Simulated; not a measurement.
```cif
data_nicl2
_symmetry_space_group_name_H-M 'P 1'
_symmetry_Int_Tables_number 1
_cell_length_a 3.4523
_cell_length_b 3.4523
_cell_length_c 34.4333
_cell_angle_alpha 90.000
_cell_angle_beta 90.000
_cell_angle_gamma 120.000
_cell_volume 355.40
loop_
_atom_site_label
_atom_site_type_symbol
_atom_site_fract_x
_atom_site_fract_y
_atom_site_fract_z
_atom_site_occupancy
Cl1 Cl 0.66667 0.33333 0.46176 1
Ni2 Ni 0.00000 0.00000 0.50000 1
Cl3 Cl 0.33333 0.66667 0.53824 1
_calc_subject 'The 1T-NiCl2 monolayer under a gate'
_calc_method 'plane-wave DFT, PBE-D3(BJ), built-in PAW (and 1 further level or step)'
_calc_program 'unnamed code'
_calc_settings_of_one_run 'cutoff 420 eV, 36×36×1 k-mesh, Fermi-Dirac occupations, smearing width 0.05 eV, collinear spin, 1 layers, stack 1T-NiCl2 monolayer, gates one, above, added electrons 0, distance from the layer to a gate 4 Å, starting moments 0.21 1.47 0.21 μB'
_calc_cost '10 runs, 17 min in all on 4 threads of Arm Neoverse V2, shared host (the runs of this entry)'
_calc_notes 'The run is spin-polarised, with a total moment of 2.00 μB a cell (absolute 2.07). The program’s warnings: xc potential rough in thin density.'
_calc_gap_with_uncharged_gates '1.18 eV'
_calc_gate_voltage_at_15x1e13_holes_per_cm2 '-9.62 V'
_calc_gate_voltage_at_15x1e13_electrons_per_cm2 '+9.39 V'
_calc_total_capacitance_near_11p5x1e13_holes_per_cm2 '2.64 µF/cm²'
```

[Logs are printed without paths, hosts, clocks, repeated set-up lines and the standing remarks that a program may print on its own settings, such as how far it seeks lower states.]

[Hosts, paths, dates, database ids (printed as entryN), source tags and the programs' standing remarks are cut or masked in the printed files.]

[Maps of the electrostatic potential energy from the program leave out the sawtooth potential of an applied field or a dipole correction, so their vacuum need not be flat; planar profiles and work functions include it.]
